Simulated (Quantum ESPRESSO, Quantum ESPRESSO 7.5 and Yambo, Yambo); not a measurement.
**Quasiparticle gap of InS (GaSe-type monolayer) in Yambo**

Wanted: ground state, empty states, screening and self-energy for InS (GaSe-type monolayer).

Main program and level: Quantum ESPRESSO 7.5 and Yambo 5.3.0; PBE and many-body steps on it, plane waves.

## 1. Set-up

The cell holds 4 atoms: 2 In and 2 S. Cell: a = 3.925 Å, b = 3.925 Å, c = 19.000 Å, α = 90.0°, β = 90.0°, γ = 120.0°. Vacuum lies along c.

The structure was relaxed with PBE. The runs that relaxed it are not among those shown.

## 2. Ground state

This step: Quantum ESPRESSO 7.5; DFT, PBE, plane waves, norm-conserving pseudopotentials.

The ground-state density comes first.

The input, pw.in:

```
&control
  calculation = 'scf'
  prefix = 'x'
  outdir = 'o'
  pseudo_dir = 'pseudo'
/
&system
  ibrav = 0
  nat = 4
  ntyp = 2
  ecutwfc = 80.0
  nbnd = 33
  force_symmorphic = .true.
/
&electrons
  conv_thr = 1e-10
  electron_maxstep = 80
  mixing_beta = 0.5
/
ATOMIC_SPECIES
  In 114.82 In.upf
  S 32.06 S.upf
CELL_PARAMETERS angstrom
  3.9248451549 0.0000000003 0.0000000000
  -1.9624225777 3.3990156099 0.0000000000
  0.0000000000 0.0000000000 19.0000000000
ATOMIC_POSITIONS crystal
  In 0.3333333333 0.6666666667 0.5743612420
  In 0.3333333333 0.6666666667 0.4256387580
  S 0.6666666667 0.3333333333 0.6362029733
  S 0.6666666667 0.3333333333 0.3637970267
K_POINTS automatic
  9 9 1 0 0 0
```

On the command line:

```
$ OMP_NUM_THREADS=1 mpirun -n 8 pw.x -nk 8 -in pw.in > pw.out
```

Output:

```text
Program PWSCF v.7.5 starts

     This program is part of the open-source Quantum ESPRESSO suite
     for quantum simulation of materials; please cite
         "P. Giannozzi et al., J. Phys.:Condens. Matter 21 395502 (2009);
         "P. Giannozzi et al., J. Phys.:Condens. Matter 29 465901 (2017);
         "P. Giannozzi et al., J. Chem. Phys. 152 154105 (2020);
     in publications or presentations arising from this work. More details at
     Message from routine setup:
     using ibrav=0 with symmetry is DISCOURAGED, use correct ibrav instead

     G-vector sticks info

     bravais-lattice index     =            0
     lattice parameter (alat)  =       7.4169  a.u.
     unit-cell volume          =    1710.5111 (a.u.)^3
     number of atoms/cell      =            4
     number of atomic types    =            2
     number of electrons       =        54.00
     number of Kohn-Sham states=           33
     kinetic-energy cutoff     =      80.0000  Ry
     charge density cutoff     =     320.0000  Ry
     scf convergence threshold =      1.0E-10
     mixing beta               =       0.5000
     number of iterations used =            8  plain     mixing
     Exchange-correlation= PBE
                           (   1   4   3   4   0   0   0)

     celldm(1)=   7.416882  celldm(2)=   0.000000  celldm(3)=   0.000000
     celldm(4)=   0.000000  celldm(5)=   0.000000  celldm(6)=   0.000000

     crystal axes: (cart. coord. in units of alat)
               a(1) = (   1.000000   0.000000   0.000000 )
               a(2) = (  -0.500000   0.866025   0.000000 )
               a(3) = (   0.000000   0.000000   4.840955 )

     reciprocal axes: (cart. coord. in units 2 pi/alat)
               b(1) = (  1.000000  0.577350 -0.000000 )
               b(2) = ( -0.000000  1.154701  0.000000 )
               b(3) = (  0.000000 -0.000000  0.206571 )
     Pseudo is Norm-conserving + core correction, Zval = 21.0
     Generated using ONCVPSP code by D. R. Hamann
     Using radial grid of 1964 points,  6 beta functions with:
     Pseudo is Norm-conserving + core correction, Zval =  6.0
     Generated using ONCVPSP code by D. R. Hamann
     Using radial grid of 1146 points,  6 beta functions with:
     In               21.00   114.82000     In( 1.00)
     S                 6.00    32.06000     S ( 1.00)

     12 Sym. Ops. (no inversion) found

   Cartesian axes

     site n.     atom                  positions (alat units)
         1        In     tau(   1) = (  -0.0000000   0.5773503   2.7804571  )
         2        In     tau(   2) = (  -0.0000000   0.5773503   2.0604982  )
         3        S      tau(   3) = (   0.5000000   0.2886751   3.0798302  )
         4        S      tau(   4) = (   0.5000000   0.2886751   1.7611251  )

     number of k points=    12
                       cart. coord. in units 2pi/alat
        k(    1) = (   0.0000000   0.0000000   0.0000000), wk =   0.0246914
        k(    2) = (  -0.0000000   0.1283001   0.0000000), wk =   0.1481481
        k(    3) = (  -0.0000000   0.2566001   0.0000000), wk =   0.1481481
        k(    4) = (  -0.0000000   0.3849002   0.0000000), wk =   0.1481481
        k(    5) = (  -0.0000000   0.5132002   0.0000000), wk =   0.1481481
        k(    6) = (   0.1111111   0.1924501   0.0000000), wk =   0.1481481
        k(    7) = (   0.1111111   0.3207501   0.0000000), wk =   0.2962963
        k(    8) = (   0.1111111   0.4490502   0.0000000), wk =   0.2962963
        k(    9) = (   0.1111111   0.5773503   0.0000000), wk =   0.1481481
        k(   10) = (   0.2222222   0.3849002   0.0000000), wk =   0.1481481
        k(   11) = (   0.2222222   0.5132002   0.0000000), wk =   0.2962963
        k(   12) = (   0.3333333   0.5773503   0.0000000), wk =   0.0493827

     Dense  grid:   165385 G-vectors     FFT dimensions: (  45,  45, 216)

     Initial potential from superposition of free atoms

     starting charge      53.9921, renormalised to      54.0000
     Starting wfcs are   34 randomized atomic wfcs

     per-process dynamical memory:   126.8 Mb

     Self-consistent Calculation

     iteration #  1     ecut=    80.00 Ry     beta= 0.50

     Threshold (ethr) on eigenvalues was too large:
     Diagonalizing with lowered threshold

     total energy              =    -841.99618111 Ry
     estimated scf accuracy    <       0.25058522 Ry

     iteration #  2     ecut=    80.00 Ry     beta= 0.50

     total energy              =    -842.02900584 Ry
     estimated scf accuracy    <       0.24434058 Ry

     iteration #  3     ecut=    80.00 Ry     beta= 0.50

     total energy              =    -842.07905286 Ry
     estimated scf accuracy    <       0.01392588 Ry

     iteration #  4     ecut=    80.00 Ry     beta= 0.50

     total energy              =    -842.08058271 Ry
     estimated scf accuracy    <       0.00113653 Ry

     iteration #  5     ecut=    80.00 Ry     beta= 0.50

     total energy              =    -842.08068263 Ry
     estimated scf accuracy    <       0.00016101 Ry

     iteration #  6     ecut=    80.00 Ry     beta= 0.50

     total energy              =    -842.08071023 Ry
     estimated scf accuracy    <       0.00000181 Ry

     iteration #  7     ecut=    80.00 Ry     beta= 0.50

     total energy              =    -842.08071085 Ry
     estimated scf accuracy    <       0.00000172 Ry

     iteration #  8     ecut=    80.00 Ry     beta= 0.50

     total energy              =    -842.08071110 Ry
     estimated scf accuracy    <       0.00000004 Ry

     iteration #  9     ecut=    80.00 Ry     beta= 0.50

     total energy              =    -842.08071111 Ry
     estimated scf accuracy    <          9.7E-09 Ry

     iteration # 10     ecut=    80.00 Ry     beta= 0.50

     total energy              =    -842.08071112 Ry
     estimated scf accuracy    <          5.0E-10 Ry

     iteration # 11     ecut=    80.00 Ry     beta= 0.50

     End of self-consistent calculation

          k = 0.0000 0.0000 0.0000 ( 20647 PWs)   bands (ev):

  -115.3765-115.3752 -73.8620 -73.8620 -73.8605 -73.8605 -73.8390 -73.8190
   -14.7317 -14.5502 -14.5502 -14.4818 -14.4818 -14.4479 -14.4479 -14.3139
   -14.2807 -14.2807 -13.1278 -12.9527  -5.9492  -3.6323  -1.6044  -1.6044
    -1.5440  -1.5440  -0.8477   0.8803   2.3118   4.6645   4.6645   5.1375
     5.2947

          k =-0.0000 0.1283 0.0000 ( 20741 PWs)   bands (ev):

  -115.3765-115.3752 -73.8621 -73.8620 -73.8606 -73.8605 -73.8390 -73.8190
   -14.7350 -14.5866 -14.5456 -14.5412 -14.4711 -14.4519 -14.4422 -14.3182
   -14.2817 -14.2474 -12.9964 -12.8322  -5.8833  -3.6906  -2.1697  -2.0590
    -1.7367  -1.6621  -0.7816   1.3790   2.8279   4.0295   4.7765   5.1744
     5.5768

          k =-0.0000 0.2566 0.0000 ( 20724 PWs)   bands (ev):

  -115.3765-115.3752 -73.8622 -73.8621 -73.8607 -73.8606 -73.8390 -73.8190
   -14.7673 -14.6480 -14.6366 -14.5383 -14.4620 -14.4441 -14.4233 -14.3295
   -14.2836 -14.1944 -12.6591 -12.5193  -5.7818  -4.1389  -3.0702  -2.5714
    -2.0437  -1.9380  -0.7881   1.9806   2.6438   4.1137   4.4677   4.9382
     5.6521

          k =-0.0000 0.3849 0.0000 ( 20650 PWs)   bands (ev):

     [... further k-points ...]

     highest occupied, lowest unoccupied level (ev):    -0.7642    0.8803

!    total energy              =    -842.08071112 Ry
     estimated scf accuracy    <          5.1E-11 Ry

     The total energy is the sum of the following terms:
     one-electron contribution =   -2637.01012443 Ry
     hartree contribution      =    1307.53025046 Ry
     xc contribution           =    -124.93326388 Ry
     ewald contribution        =     612.33242673 Ry

     convergence has been achieved in  11 iterations

     XML data file, charge density, pseudopotentials, collected wavefunctions

=------------------------------------------------------------------------------=
   JOB DONE.
=------------------------------------------------------------------------------=
```

The job ended after 37 s (8 MPI ranks of Arm Neoverse V2, shared host; peak memory 1.6 GiB).

Numbers from this step:

- total energy: -11457.0917 eV
- gap: 1.644 eV
- k of the valence top: 0.1111, 0.1111, 0
- k of the conduction bottom: 0, 0, 0
- least direct gap: 1.728 eV

The gap is indirect, with the least direct gap 0.08 eV higher.

## 3. Bands along the symmetry lines

Levels along a band path, at the cheap level, show where the edges lie and whether the meshes to come will hold them.

The input, pw.in:

```
&control
  calculation = 'bands'
  prefix = 'x'
  outdir = 'o'
  pseudo_dir = 'pseudo'
/
&system
  ibrav = 0
  nat = 4
  ntyp = 2
  ecutwfc = 80.0
  nbnd = 33
  force_symmorphic = .true.
/
&electrons
  conv_thr = 1e-9
  electron_maxstep = 80
  diago_full_acc = .true.
  diago_thr_init = 5e-6
/
ATOMIC_SPECIES
  In 114.82 In.upf
  S 32.06 S.upf
CELL_PARAMETERS angstrom
  3.9248451549 0.0000000003 0.0000000000
  -1.9624225777 3.3990156099 0.0000000000
  0.0000000000 0.0000000000 19.0000000000
ATOMIC_POSITIONS crystal
  In 0.3333333333 0.6666666667 0.5743612420
  In 0.3333333333 0.6666666667 0.4256387580
  S 0.6666666667 0.3333333333 0.6362029733
  S 0.6666666667 0.3333333333 0.3637970267
K_POINTS crystal
  25
  0.00000000 0.00000000 0.00000000 1
  0.06250000 0.00000000 0.00000000 1
  0.12500000 0.00000000 0.00000000 1
  0.18750000 0.00000000 0.00000000 1
  0.25000000 0.00000000 0.00000000 1
  0.31250000 0.00000000 0.00000000 1
  0.37500000 0.00000000 0.00000000 1
  0.43750000 0.00000000 0.00000000 1
  0.50000000 0.00000000 0.00000000 1
  0.47916667 0.04166667 0.00000000 1
  0.45833333 0.08333333 0.00000000 1
  0.43750000 0.12500000 0.00000000 1
  0.41666666 0.16666666 0.00000000 1
  0.39583333 0.20833333 0.00000000 1
  0.37500000 0.25000000 0.00000000 1
  0.35416666 0.29166666 0.00000000 1
  0.33333333 0.33333333 0.00000000 1
  0.29166666 0.29166666 0.00000000 1
  0.25000000 0.25000000 0.00000000 1
  0.20833333 0.20833333 0.00000000 1
  0.16666666 0.16666666 0.00000000 1
  0.12500000 0.12500000 0.00000000 1
  0.08333333 0.08333333 0.00000000 1
  0.04166667 0.04166667 0.00000000 1
  0.00000000 0.00000000 0.00000000 1
```

Output:

```text
[banner, memory and clock lines left out]
Program PWSCF v.7.5 starts

     Atomic positions and unit cell read from directory:
     o/x.save/

     Message from routine setup:
     using ibrav=0 with symmetry is DISCOURAGED, use correct ibrav instead

     G-vector sticks info

     bravais-lattice index     =            0
     lattice parameter (alat)  =       7.4169  a.u.
     unit-cell volume          =    1710.5111 (a.u.)^3
     number of atoms/cell      =            4
     number of atomic types    =            2
     number of electrons       =        54.00
     number of Kohn-Sham states=           33
     kinetic-energy cutoff     =      80.0000  Ry
     charge density cutoff     =     320.0000  Ry
     Exchange-correlation= PBE
                           (   1   4   3   4   0   0   0)

     celldm(1)=   7.416882  celldm(2)=   0.000000  celldm(3)=   0.000000
     celldm(4)=   0.000000  celldm(5)=   0.000000  celldm(6)=   0.000000

     crystal axes: (cart. coord. in units of alat)
               a(1) = (   1.000000   0.000000   0.000000 )
               a(2) = (  -0.500000   0.866025   0.000000 )
               a(3) = (   0.000000   0.000000   4.840955 )

     reciprocal axes: (cart. coord. in units 2 pi/alat)
               b(1) = (  1.000000  0.577350 -0.000000 )
               b(2) = ( -0.000000  1.154701  0.000000 )
               b(3) = (  0.000000 -0.000000  0.206571 )
     Pseudo is Norm-conserving + core correction, Zval = 21.0
     Generated using ONCVPSP code by D. R. Hamann
     Using radial grid of 1964 points,  6 beta functions with:
     Pseudo is Norm-conserving + core correction, Zval =  6.0
     Generated using ONCVPSP code by D. R. Hamann
     Using radial grid of 1146 points,  6 beta functions with:
     In               21.00   114.82000     In( 1.00)
     S                 6.00    32.06000     S ( 1.00)

     12 Sym. Ops. (no inversion) found

   Cartesian axes

     site n.     atom                  positions (alat units)
         1        In     tau(   1) = (  -0.0000000   0.5773503   2.7804571  )
         2        In     tau(   2) = (  -0.0000000   0.5773503   2.0604982  )
         3        S      tau(   3) = (   0.5000000   0.2886751   3.0798302  )
         4        S      tau(   4) = (   0.5000000   0.2886751   1.7611251  )

     number of k points=    25
                       cart. coord. in units 2pi/alat
        k(    1) = (   0.0000000   0.0000000   0.0000000), wk =   0.0800000
        k(    2) = (   0.0625000   0.0360844   0.0000000), wk =   0.0800000
        k(    3) = (   0.1250000   0.0721688   0.0000000), wk =   0.0800000
[...]
[... 13 further rows ...]
        k(   24) = (   0.0416667   0.0721688   0.0000000), wk =   0.0800000
        k(   25) = (   0.0000000   0.0000000   0.0000000), wk =   0.0800000

     Dense  grid:   165385 G-vectors     FFT dimensions: (  45,  45, 216)

     The potential is recalculated from file :
     o/x.save/charge-density

     Starting wfcs are   34 randomized atomic wfcs

     Band Structure Calculation

     End of band structure calculation

          k = 0.0000 0.0000 0.0000 ( 20647 PWs)   bands (ev):

  -115.3765-115.3752 -73.8621 -73.8621 -73.8606 -73.8606 -73.8391 -73.8190
   -14.7317 -14.5502 -14.5502 -14.4819 -14.4819 -14.4479 -14.4479 -14.3140
   -14.2808 -14.2808 -13.1279 -12.9527  -5.9492  -3.6323  -1.6044  -1.6044
    -1.5440  -1.5440  -0.8477   0.8802   2.3117   4.6645   4.6645   5.1375
     5.2947

          k = 0.0625 0.0361 0.0000 ( 20727 PWs)   bands (ev):

  -115.3765-115.3752 -73.8621 -73.8621 -73.8606 -73.8606 -73.8391 -73.8190
[...]
5.3024

          k = 0.1250 0.0722 0.0000 ( 20759 PWs)   bands (ev):

  -115.3765-115.3752 -73.8621 -73.8621 -73.8606 -73.8606 -73.8391 -73.8190
[...]
5.3293

[...]
k = 0.0417 0.0722 0.0000 ( 20727 PWs)   bands (ev):

  -115.3765-115.3752 -73.8621 -73.8621 -73.8606 -73.8606 -73.8391 -73.8190
[...]
5.2984

          k = 0.0000 0.0000 0.0000 ( 20647 PWs)   bands (ev):

  -115.3765-115.3752 -73.8621 -73.8621 -73.8606 -73.8606 -73.8391 -73.8190
[...]
-14.2808 -14.2808 -13.1279 -12.9527  -5.9492  -3.6323  -1.6044  -1.6044
    -1.5440  -1.5440  -0.8477   0.8802   2.3117   4.6645   4.6645   5.1376
     5.2947

     XML data file, pseudopotentials, collected wavefunctions
```

The job ended after 19 s (8 MPI ranks; peak memory 1.3 GiB).

This step gave:

```yaml
gap: 1.646 eV
k_of_the_valence_top: 0.0833, 0.0833, 0
k_of_the_conduction_bottom: 0, 0, 0
least_direct_gap: 1.728 eV
```

The gap is 1.646 eV, +0.002 eV from the run before at this level.

Electronic bands along the path, in eV, zero at the top of the highest filled band:

```
  point  band 24  band 25  band 26  band 27  band 28  band 29  band 30  band 31
      Γ    -0.84    -0.78    -0.78    -0.08     1.65     3.08     5.43     5.43
halfway    -1.83    -1.36    -1.25    -0.06     2.81     3.20     5.02     5.08
      M    -1.80    -1.65    -1.61    -0.81     2.39     2.60     4.42     4.85
halfway    -2.40    -1.98    -1.46    -0.80     2.76     3.09     4.66     5.00
      K    -2.96    -1.79    -1.39    -0.90     2.75     3.38     4.25     5.32
halfway    -1.83    -1.77    -1.63    -0.10     3.10     3.53     4.70     5.41
      Γ    -0.84    -0.78    -0.78    -0.08     1.65     3.08     5.43     5.43
```

(Continued in part 2 of 3.)

[Paths, hosts, dates, memory and timing lines, banners, echoed tables and standing remarks are left out of the program output.]

[Logs are printed without paths, hosts, clocks, repeated set-up lines and the standing remarks that a program may print on its own settings, such as how far it seeks lower states.]

[Runs of the session that timed out or met a known fault of the program may be left out.]

[Hosts, paths, dates, database ids (printed as entryN), source tags and the programs' standing remarks are cut or masked in the printed files.]
